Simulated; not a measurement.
# Bi2Se3 quintuple layer bilayer (AB) in a perpendicular field

What dipole does a perpendicular field induce in the Bi2Se3 quintuple layer bilayer (AB), and does the gap follow? A positive field points along +c.

Method: plane-wave DFT, PBEsol-D3(BJ), built-in PAW.

### Step 1. Starting point

The cell holds 10 atoms: 6 Se and 4 Bi. Cell: a = 4.190 Å, b = 4.190 Å, c = 66.000 Å, α = 90.0°, β = 90.0°, γ = 120.0°. Regions: layer 1: Bi2Se3 quintuple layer, 5 atoms (3 Se and 2 Bi); layer 2: Bi2Se3 quintuple layer, 5 atoms (3 Se and 2 Bi). Vacuum lies along c.

### Step 2. Relaxation

The starting cell is a guess, so the in-plane lattice and the atoms are relaxed first, with the slab cut off from its images along the normal.

input.yaml

```yaml
crystal:
  lattice:
    - [4.19, 0.0, 0.0]
    - [-2.095, 3.6286464419, 0.0]
    - [0.0, 0.0, 65.9999999972]
  atoms:
    - { symbol: Se, position: [0.3333333333, 0.6666666667, 0.3674242424] }
    - { symbol: Bi, position: [0.6666666667, 0.3333333333, 0.3924242424] }
    - { symbol: Se, position: [0.0, 0.0, 0.421969697] }
    - { symbol: Bi, position: [0.3333333333, 0.6666666667, 0.4515151515] }
    - { symbol: Se, position: [0.6666666667, 0.3333333333, 0.4765151515] }
    - { symbol: Se, position: [0.0, 0.0, 0.5234848485] }
    - { symbol: Bi, position: [0.3333333333, 0.6666666667, 0.5484848485] }
    - { symbol: Se, position: [0.6666666667, 0.3333333333, 0.578030303] }
    - { symbol: Bi, position: [0.0, 0.0, 0.6075757576] }
    - { symbol: Se, position: [0.3333333333, 0.6666666667, 0.6325757576] }
  periodic: [true, true, false]
kpoints:
  mp_grid: { grid: [12, 12, 1] }
hamiltonian:
  xc: pbesol
  dispersion: d3bj
scf:
  occupations: { method: fermi_dirac, width: 0.05 }
  convergence: { dr2_threshold: 1.0e-09 }
relax:
  f_tol: 0.004
  max_steps: 90
  cell: {}
output:
  write_potential: true
  write_density: true
  volumetric_format: npy
```

Run with:

```bash
dft run input.yaml --threads 4 --pin off --max-ram 12288MiB --backend cpu --events-out ev --progress --plain --runs-dir out
```

Numbers of over 12 decimals in the logs are rounded to 6 here.

What it wrote:

```text
Warning: relax.cell: scf.convergence.dr2_threshold = 1e-9 eV is looser than the 1.32231404935e-10 eV advised for a relaxation that steers and ends on the stress (1e-10 eV for each atom of the cell: 10, times the square of relax.cell.stress_2d_tol = 0.05 N/m over 27.5 Å (the atoms' height at the walk's start and 5 Å past either face), 1.818e-2 GPa, over a crystal's default 0.05). What an SCF threshold leaves in a stress goes as its square root, and in the free energy as the threshold itself, and one threshold admits the most on a small cell: [figures from the program's tests cut] Set scf.convergence.dr2_threshold to 1.32231404935e-10 eV or tighter. [rest of the remark cut]
Engine: dft, x86_64-unknown-linux-gnu
Pseudopotentials: kind: paw
Pseudopotential: Se, paw, valence charge 16, recommended cutoff 420 eV (normal), Se.paw
Pseudopotential: Bi, paw, valence charge 15, recommended cutoff 420 eV (normal), Bi.paw
Functional definition: PBEsol
  exchange = pbesol_x
  correlation = pbesol_c
Crystal: 10 atoms, lattice volume = 1003.466 Å³
Basis set: ecut = 420 eV, 19295 PW (Γ), exchange–correlation on 60×60×900 points (8 copies of the dense FFT grid, shifted against one another)
Bands: 94, of which v1, the nominal top of the filled ones, is band 78 counted from 1 (77 counted from 0)
Symmetry: 12 space group operations
Space group: P-3m1 (ITA 164), of the structure as read, at distance tolerance 1.0e-4 Å
k-points: 19 of 144
Non-local potential: Se, projectors of the file, l = 0: 2, l = 1: 2, l = 2: 3, l = 3: 1
Non-local potential: Bi, projectors of the file, l = 0: 2, l = 1: 2, l = 2: 2, l = 3: 2
PAW form: soft (Blöchl's): semilocal exchange-correlation on the pseudo side does not see the compensation charge
PAW frozen core: Se, regenerated for the run's functional, and the local potential with it (the file was generated under x = pbe(κ = 0.804, μ = 0.219515), c = pbe(β = 0.066725))
PAW frozen core: Bi, regenerated for the run's functional, and the local potential with it (the file was generated under x = pbe(κ = 0.804, μ = 0.219515), c = pbe(β = 0.066725))
PAW one-centre angular grid: Se, 590 points (default); XC on 64 Gauss nodes
PAW one-centre angular grid: Bi, 590 points (default); XC on 64 Gauss nodes
Initial density: superposition of atomic densities (neutral atoms: chi_scale 0, normalization atom), corrected by the library's trained network
Initial wavefunctions: pseudopotential atomic-orbital guess
Functional: x = pbesol(κ = 0.804, μ = 0.123457), c = pbesol(β = 0.046)
SCF iter   1: F=—  HF=-81519.689476 eV  |F-HF|=—  |Δ(HF+E_count)|=         —  Δρ=1.64e-3  dr2=9.64e-2  ethr=1.77e-3  ⟨swp⟩=14.8  Hψ=10007  notcnv=0  defer=43
preconditioner: auto → Resta (q_TF=auto, 2.001 Å⁻¹)  ε∞=2.0  [insulator: Δε(μ)=0.699 eV  Ē_g=8.968 eV  σ=0.050 eV  W_gap=1.00  n_scr=168 (ndim 8)  ℏωp=8.8 eV  f_vac=0.687  D(μ)=0.00/eV (n_scr^D=0)  ε∞_Penn≈2.0  vacuum switching on, ρ_ref=5.8e-3 e/Å³]
SCF iter   2: F=—  HF=-81519.695244 eV  |F-HF|=—  |Δ(HF+E_count)|=   5.77e-3  Δρ=1.54e-3  dr2=3.61e-1  ethr=6.18e-5  ⟨swp⟩=3.4  Hψ=3562  notcnv=0  defer=174
SCF iter   3: F=—  HF=-81519.690725 eV  |F-HF|=—  |Δ(HF+E_count)|=   4.52e-3  Δρ=1.19e-3  dr2=3.57e-1  ethr=6.18e-5  ⟨swp⟩=2.7  Hψ=2135  notcnv=0  defer=174
SCF iter   4: F=—  HF=-81519.676506 eV  |F-HF|=—  |Δ(HF+E_count)|=   1.42e-2  Δρ=6.15e-4  dr2=6.56e-2  ethr=6.18e-5  ⟨swp⟩=2.4  Hψ=2013  notcnv=0  defer=172
SCF iter   5: F=—  HF=-81519.672972 eV  |F-HF|=—  |Δ(HF+E_count)|=   3.53e-3  Δρ=2.34e-4  dr2=3.61e-3  ethr=4.20e-5  ⟨swp⟩=1.9  Hψ=1853  notcnv=0  defer=172
SCF iter   6: F=—  HF=-81519.672937 eV  |F-HF|=—  |Δ(HF+E_count)|=   3.52e-5  Δρ=5.56e-5  dr2=5.36e-5  ethr=2.31e-6  ⟨swp⟩=2.2  Hψ=2211  notcnv=0  defer=172
SCF iter   7: F=—  HF=-81519.672959 eV  |F-HF|=—  |Δ(HF+E_count)|=   2.21e-5  Δρ=1.86e-5  dr2=9.48e-6  ethr=3.44e-8  ⟨swp⟩=3.1  Hψ=3021  notcnv=0  defer=172
SCF iter   8: F=—  HF=-81519.672506 eV  |F-HF|=—  |Δ(HF+E_count)|=   4.53e-4  Δρ=8.29e-6  dr2=2.27e-6  ethr=6.08e-9  ⟨swp⟩=3.0  Hψ=3165  notcnv=0  defer=172
SCF iter   9: F=—  HF=-81519.672506 eV  |F-HF|=—  |Δ(HF+E_count)|=   9.92e-9  Δρ=3.41e-6  dr2=1.52e-7  ethr=1.46e-9  ⟨swp⟩=2.9  Hψ=2320  notcnv=0  defer=172
SCF iter  10: F=—  HF=-81519.672506 eV  |F-HF|=—  |Δ(HF+E_count)|=   2.32e-7  Δρ=1.13e-6  dr2=3.17e-8  ethr=9.77e-11  ⟨swp⟩=2.9  Hψ=3556  notcnv=0  defer=172
SCF iter  11: F=—  HF=-81519.672506 eV  |F-HF|=—  |Δ(HF+E_count)|=   2.23e-8  Δρ=2.57e-7  dr2=1.49e-9  ethr=2.03e-11  ⟨swp⟩=3.3  Hψ=2745  notcnv=0  defer=172
SCF iter  12: F=-81519.672506 eV  HF=-81519.672506 eV  |F-HF|=6.11e-10  |Δ(HF+E_count)|=   6.30e-9  Δρ=9.64e-8  dr2=3.47e-10  ethr=1.00e-12  ⟨swp⟩=11.0  Hψ=12421  notcnv=0
SCF 1 converged in 12 iterations: F = -81519.672506 eV  dr2 = 3.47e-10
  greatest PAW one-centre occupation: 1.000 electrons in one spin orbital (limit 2), on the Se atom at site 5 (counted from 0), in its partial waves of l = 2
relax step   1: F+E_penalty+E_count = -81519.67250621 eV  Δ(F+E_penalty+E_count) = +0.000e0 eV  max|allowed force component| = 8.855e-1 eV/Å  Δτ_max = 0.0000 Å  P = -10.493 N/m  Ω = 1003.466 Å³  fix = [c, alpha, beta]  reactions: c -0.000 N/m  (12 SCF iters, accepted)
Crystal: 10 atoms, lattice volume = 955.895 Å³
Basis set: ecut = 420 eV, 18581 PW (Γ), exchange–correlation on 60×60×900 points (8 copies of the dense FFT grid, shifted against one another)
Initial density: handed on by an earlier stage of this run
Initial wavefunctions: those handed on with the density
iter 1 solved again at ethr=1.18e-4 eV; its pass at ethr=3.10e-3 eV (dr2=1.84e-1 eV) is discarded
SCF iter   1: F=—  HF=-81520.104136 eV  |F-HF|=—  |Δ(HF+E_count)|=         —  Δρ=2.39e-3  dr2=1.85e-1  ethr=1.18e-4  ⟨swp⟩=5.4  Hψ=9502  notcnv=0  defer=3
preconditioner: auto → Resta (q_TF=auto, 2.017 Å⁻¹)  ε∞=1.9  [insulator: Δε(μ)=0.700 eV  Ē_g=9.426 eV  σ=0.050 eV  W_gap=1.00  n_scr=168 (ndim 8)  ℏωp=9.0 eV  f_vac=0.692  D(μ)=0.00/eV (n_scr^D=0)  ε∞_Penn≈1.9  vacuum switching on, ρ_ref=6.4e-3 e/Å³]
SCF iter   2: F=—  HF=-81520.105332 eV  |F-HF|=—  |Δ(HF+E_count)|=   1.20e-3  Δρ=2.10e-3  dr2=2.52e-1  ethr=1.18e-4  ⟨swp⟩=5.5  Hψ=3145  notcnv=0  defer=10
SCF iter   3: F=—  HF=-81520.077024 eV  |F-HF|=—  |Δ(HF+E_count)|=   2.83e-2  Δρ=9.88e-4  dr2=1.59e-2  ethr=1.18e-4  ⟨swp⟩=3.8  Hψ=2516  notcnv=0  defer=33
SCF iter   4: F=—  HF=-81520.081810 eV  |F-HF|=—  |Δ(HF+E_count)|=   4.79e-3  Δρ=6.66e-4  dr2=1.05e-1  ethr=1.02e-5  ⟨swp⟩=2.8  Hψ=2753  notcnv=0  defer=120
[...]
relax step   4: F+E_penalty+E_count = -81520.28910423 eV  Δ(F+E_penalty+E_count) = -7.031e-2 eV  max|allowed force component| = 8.565e-2 eV/Å  Δτ_max = 0.1954 Å  P = +0.383 N/m  Ω = 928.914 Å³  energy of the carried Pulay correction = +2.949e-3 eV  fix = [c, alpha, beta]  reactions: c +0.000 N/m  (14 SCF iters, accepted)
[...]
relax step   5: F+E_penalty+E_count = -81520.32387483 eV  Δ(F+E_penalty+E_count) = -3.477e-2 eV  max|allowed force component| = 6.447e-2 eV/Å  Δτ_max = 0.1948 Å  P = +0.287 N/m  Ω = 938.671 Å³  energy of the carried Pulay correction = +2.550e-3 eV  fix = [c, alpha, beta]  reactions: c +0.000 N/m  (14 SCF iters, accepted)
[...]
relax step   6: F+E_penalty+E_count = -81520.32660924 eV  Δ(F+E_penalty+E_count) = -2.734e-3 eV  max|allowed force component| = 2.398e-2 eV/Å  Δτ_max = 0.0636 Å  P = -0.074 N/m  Ω = 947.779 Å³  energy of the carried Pulay correction = +2.182e-3 eV  fix = [c, alpha, beta]  reactions: c -0.000 N/m  (10 SCF iters, accepted)
[...]
relax step   7: F+E_penalty+E_count = -81520.32720453 eV  Δ(F+E_penalty+E_count) = -5.953e-4 eV  max|allowed force component| = 1.664e-3 eV/Å  Δτ_max = 0.0109 Å  P = -0.006 N/m  Ω = 946.222 Å³  energy of the carried Pulay correction = +2.244e-3 eV  fix = [c, alpha, beta]  reactions: c -0.000 N/m  (9 SCF iters, accepted)
Initial wavefunctions: pseudopotential atomic-orbital guess (no wavefunctions were taken with the density)
iter 1 solved again at ethr=3.02e-7 eV; its pass at ethr=3.10e-3 eV (dr2=4.71e-4 eV) is discarded
SCF iter   1: F=—  HF=-81520.324684 eV  |F-HF|=—  |Δ(HF+E_count)|=         —  Δρ=3.23e-5  dr2=1.83e-6  ethr=3.02e-7  ⟨swp⟩=7.1  Hψ=18074  notcnv=0
preconditioner: auto → Resta (q_TF=auto, 2.020 Å⁻¹)  ε∞=1.9  [insulator: Δε(μ)=0.478 eV  Ē_g=9.449 eV  σ=0.050 eV  W_gap=0.98  n_scr=156 (ndim 8)  ℏωp=9.0 eV  f_vac=0.704  D(μ)=0.01/eV (n_scr^D=0)  ε∞_Penn≈1.9  vacuum switching on, ρ_ref=6.5e-3 e/Å³]
SCF iter   2: F=—  HF=-81520.324792 eV  |F-HF|=—  |Δ(HF+E_count)|=   1.08e-4  Δρ=1.60e-5  dr2=4.58e-7  ethr=1.17e-9  ⟨swp⟩=4.3  Hψ=4679  notcnv=0  defer=1
SCF iter   3: F=—  HF=-81520.324792 eV  |F-HF|=—  |Δ(HF+E_count)|=   3.62e-7  Δρ=4.16e-6  dr2=1.43e-7  ethr=2.94e-10  ⟨swp⟩=3.1  Hψ=3002  notcnv=0  defer=1
SCF iter   4: F=—  HF=-81520.324792 eV  |F-HF|=—  |Δ(HF+E_count)|=   3.38e-8  Δρ=2.23e-6  dr2=3.20e-7  ethr=9.17e-11  ⟨swp⟩=3.4  Hψ=3603  notcnv=0  defer=1
SCF iter   5: F=—  HF=-81520.324792 eV  |F-HF|=—  |Δ(HF+E_count)|=   1.72e-8  Δρ=1.12e-6  dr2=9.45e-8  ethr=9.17e-11  ⟨swp⟩=1.7  Hψ=1894  notcnv=0  defer=1
SCF iter   6: F=—  HF=-81520.324792 eV  |F-HF|=—  |Δ(HF+E_count)|=   6.05e-9  Δρ=4.81e-7  dr2=1.37e-9  ethr=6.06e-11  ⟨swp⟩=2.0  Hψ=2144  notcnv=0  defer=1
SCF iter   7: F=-81520.324792 eV  HF=-81520.324792 eV  |F-HF|=7.28e-10  |Δ(HF+E_count)|=  7.13e-10  Δρ=2.02e-7  dr2=2.26e-10  ethr=1.00e-12  ⟨swp⟩=18.8  Hψ=14746  notcnv=0
SCF 8 converged in 7 iterations: F = -81520.324792 eV  dr2 = 2.26e-10
relax step   8: F+E_penalty+E_count = -81520.32479220 eV  Δ(F+E_penalty+E_count) = +2.412e-3 eV  max|allowed force component| = 1.832e-3 eV/Å  Δτ_max = 0.0000 Å  P = -0.003 N/m  Ω = 946.222 Å³  fix = [c, alpha, beta]  reactions: c -0.000 N/m  stress off target by 3.23e-3 N/m on what of the cell is left free  SCF on the basis re-selected at this cell (its energy is not comparable with the rows above)  (7 SCF iters)
basis re-selected at this cell: Δ(F+E_penalty+E_count) = +2.412e-3 eV, ΔP = +0.003 N/m vs the last step (what re-selecting the basis moved, of the pressure what is left beyond the Pulay correction that the steps carried, after the strain that the cell walked since its last selection, with what the two solves' SCF thresholds leave and, on support functions, any second-order correction that the steps lacked; it is no m [...]
WARN: The output density's exchange-correlation potential varies sharply where the density is thin. Do not read a vacuum level from v_tot or v_xc, or from such a field of the output density. On a cell that repeats whose density bears no net charge and no dipole along the vacuum's axis use v_es (v_loc + v_h of the components); under efield.dipole_correction with no amplitude use v_es + v_field, which holds any externa [...]
SCF converged after 7 iterations
Free energy (F): -81520.324792 eV
Harris-Foulkes:  -81520.324792 eV  (|F-HF|=7.28e-10)
Internal energy: -81520.324661 eV  (E = F + TS)
E sigma→0 (E₀):  -81520.324727 eV
Entropy (-TS):   -0.000131 eV (-0.013 meV/atom)
Fermi energy:    -5.291105 eV
--- Per-component energies (eV) ---
  E_band       = -4938.991206
  E_kinetic    = 1920.524098
  E_local      = -1614963.085302  (includes V_loc(G=0)·N_el)
  E_nonlocal   = -1300.272894
  E_hartree    = 805207.209455
  E_xc         = -1225.653846
  E_vxc        = -1170.206024  (∫ρ·V_xc dr)
  E_paw        = -53242.755881  (= ΣΔE_a)
  E_vpaw       = 159.637807  (= ΣTr[D̂ρ^β])
  E_aug_tail   = -0.005420  (compensation charges beyond the density's cutoff)
  E_ewald      = 782080.768696
  E_disp       = -3.463279  (pairwise vdW)
  E_core_change = 6.409712  (= ΣΔE_core)
  E_smearing   = -0.000131  (= −TS)
  E_closure    = -0.000000  (closes the sum)
  Σ components = -81520.324792   (vs F -81520.324792, Δ=0.00e0)
--- Forces (eV/Å), atoms counted from 1 ---
  atom   1  Se    -0.00000000     0.00000000    -0.00151746
  atom   2  Bi     0.00000000    -0.00000000     0.00035593
  atom   3  Se     0.00000000    -0.00000000     0.00076911
  atom   4  Bi    -0.00000000     0.00000000    -0.00167197
  atom   5  Se     0.00000000    -0.00000000     0.00183202
  atom   6  Se    -0.00000000     0.00000000    -0.00183202
  atom   7  Bi     0.00000000    -0.00000000     0.00167197
  atom   8  Se    -0.00000000     0.00000000    -0.00076911
  atom   9  Bi    -0.00000000     0.00000000    -0.00035593
  atom  10  Se     0.00000000    -0.00000000     0.00151746
  max |Σ_I F_I| component: 4.63e-18 eV/Å
--- 2D stress c σ (N/m, compression-positive) ---
       -0.003226       0.000000       0.000000
       -0.000000      -0.003226       0.000000
        0.000000       0.000000      -0.000000
  P = ½ c Tr σ = -0.0032 N/m
--- Band table (eV; the first three rows and the last of 19) ---
  k-point 0: bands = [... 74 lower, -6.5739, -6.5237, -6.4139, -5.5573, -5.0797, -4.6294, -3.9055, -3.9055, ... 12 higher]
  k-point 1: bands = [... 74 lower, -6.5124, -6.1184, -5.9737, -5.6339, -4.6474, -4.4288, -4.0675, -3.7916, ... 12 higher]
  k-point 2: bands = [... 74 lower, -6.4959, -6.2194, -5.9892, -5.7358, -4.3608, -4.0306, -3.6028, -3.5536, ... 12 higher]
  k-point 18: bands = [... 74 lower, -6.7775, -6.3342, -6.3342, -6.0477, -3.7162, -3.7162, -3.0474, -2.7066, ... 12 higher]
  the weakly bound empty levels are not read free of the cell's end (no_gap_told)
--- Relaxed structure (7 steps of the walk, 7 accepted, 1 SCFs on fresh bases) ---
  F+E_penalty+E_count = -81520.32479220 eV   max|allowed force component| = 1.832e-3 eV/Å   (the final SCF, on the basis selected at the relaxed cell)
  cell:  # Å, volume = 946.2225 Å³
    - [4.068734, 0, 0]
    - [-2.034367, 3.523627, 0]
    - [0, 0, 65.9999999972]
  atoms:
    - { symbol: Se, position: [0.333333, 0.666667, 0.376931] }
    - { symbol: Bi, position: [0.666667, 0.333333, 0.400779] }
    - { symbol: Se, position: [-3.496599005263892e-17, -3.3306690725345342e-18, 0.429741] }
    - { symbol: Bi, position: [0.333333, 0.666667, 0.458589] }
    - { symbol: Se, position: [0.666667, 0.333333, 0.482586] }
    - { symbol: Se, position: [-1.882701059555073e-17, -3.3306690725345346e-18, 0.517414] }
    - { symbol: Bi, position: [0.333333, 0.666667, 0.541411] }
    - { symbol: Se, position: [0.666667, 0.333333, 0.570259] }
    - { symbol: Bi, position: [-1.616417780655295e-17, -3.330669072534531e-18, 0.599221] }
    - { symbol: Se, position: [0.333333, 0.666667, 0.623069] }
```

It took 4.8 min on 4 threads of Intel Xeon Platinum 8375C at 2.90GHz (Ice Lake), shared host; peak memory 3 GiB; 18 min of CPU time.

The steps of the relaxation:

| step | energy less that of the first step (eV) | largest force component (eV/Å) | volume (Å³) |
| --- | --- | --- | --- |
| 1 | 0.0000 | 0.8855 | 1003.47 |
| 2 | -0.4032 | 0.5975 | 955.89 |
| 3 | -0.5463 | 0.0717 | 935.52 |
| 4 | -0.6166 | 0.0857 | 928.91 |
| 5 | -0.6514 | 0.0645 | 938.67 |
| 6 | -0.6541 | 0.0240 | 947.78 |
| 7 | -0.6547 | 0.0017 | 946.22 |
| 8* | -0.6523 | 0.0018 | 946.22 |

Relaxation steps marked * repeat the geometry before them on a plane-wave basis chosen anew for their cell, so energy and pressure can jump there.

Forces are held to the 12 operations that the run works with; a distortion that breaks them can't arise in this run.

| cell as run | before | after | change |
| --- | --- | --- | --- |
| a (Å) | 4.190 | 4.069 | -2.9 % |
| b (Å) | 4.190 | 4.069 | -2.9 % |

The atoms that moved most (Å, along periodic axes as changes of fractional coordinates times the final cell, across vacuum about the mean position):

| atom | dx | dy | dz | length |
| --- | --- | --- | --- | --- |
| Se10 | 0.000 | 0.000 | -0.627 | 0.627 |
| Se1 | 0.000 | 0.000 | 0.627 | 0.627 |
| Bi9 | 0.000 | 0.000 | -0.551 | 0.551 |
| Bi2 | 0.000 | 0.000 | 0.551 | 0.551 |
| Se3 | 0.000 | 0.000 | 0.513 | 0.513 |
| Se8 | 0.000 | 0.000 | -0.513 | 0.513 |
| Bi7 | 0.000 | 0.000 | -0.467 | 0.467 |
| Bi4 | 0.000 | 0.000 | 0.467 | 0.467 |

Final coordinates:

```cif
data_structure
_symmetry_space_group_name_H-M 'P 1'
_symmetry_Int_Tables_number 1
_cell_length_a 4.0687
_cell_length_b 4.0687
_cell_length_c 66.0000
_cell_angle_alpha 90.000
_cell_angle_beta 90.000
_cell_angle_gamma 120.000
_cell_volume 946.22
loop_
_atom_site_label
_atom_site_type_symbol
_atom_site_fract_x
_atom_site_fract_y
_atom_site_fract_z
_atom_site_occupancy
Se1 Se 0.33333 0.66667 0.37693 1
Bi2 Bi 0.66667 0.33333 0.40078 1
Se3 Se 0.00000 0.00000 0.42974 1
Bi4 Bi 0.33333 0.66667 0.45859 1
Se5 Se 0.66667 0.33333 0.48259 1
Se6 Se 0.00000 0.00000 0.51741 1
Bi7 Bi 0.33333 0.66667 0.54141 1
Se8 Se 0.66667 0.33333 0.57026 1
Bi9 Bi 0.00000 0.00000 0.59922 1
Se10 Se 0.33333 0.66667 0.62307 1
```

This step gave:

```
energy at zero smearing : -81520.3247 eV
```

The lattice constant a goes from 4.190 to 4.069 Å.

(Continued in part 2 of 3.)

[Logs are printed without paths, hosts, clocks, repeated set-up lines and the standing remarks that a program may print on its own settings, such as how far it seeks lower states.]

[Hosts, paths, dates, database ids (printed as entryN), source tags and the programs' standing remarks are cut or masked in the printed files.]

[Maps of the electrostatic potential energy from the program leave out the sawtooth potential of an applied field or a dipole correction, so their vacuum need not be flat; planar profiles and work functions include it.]
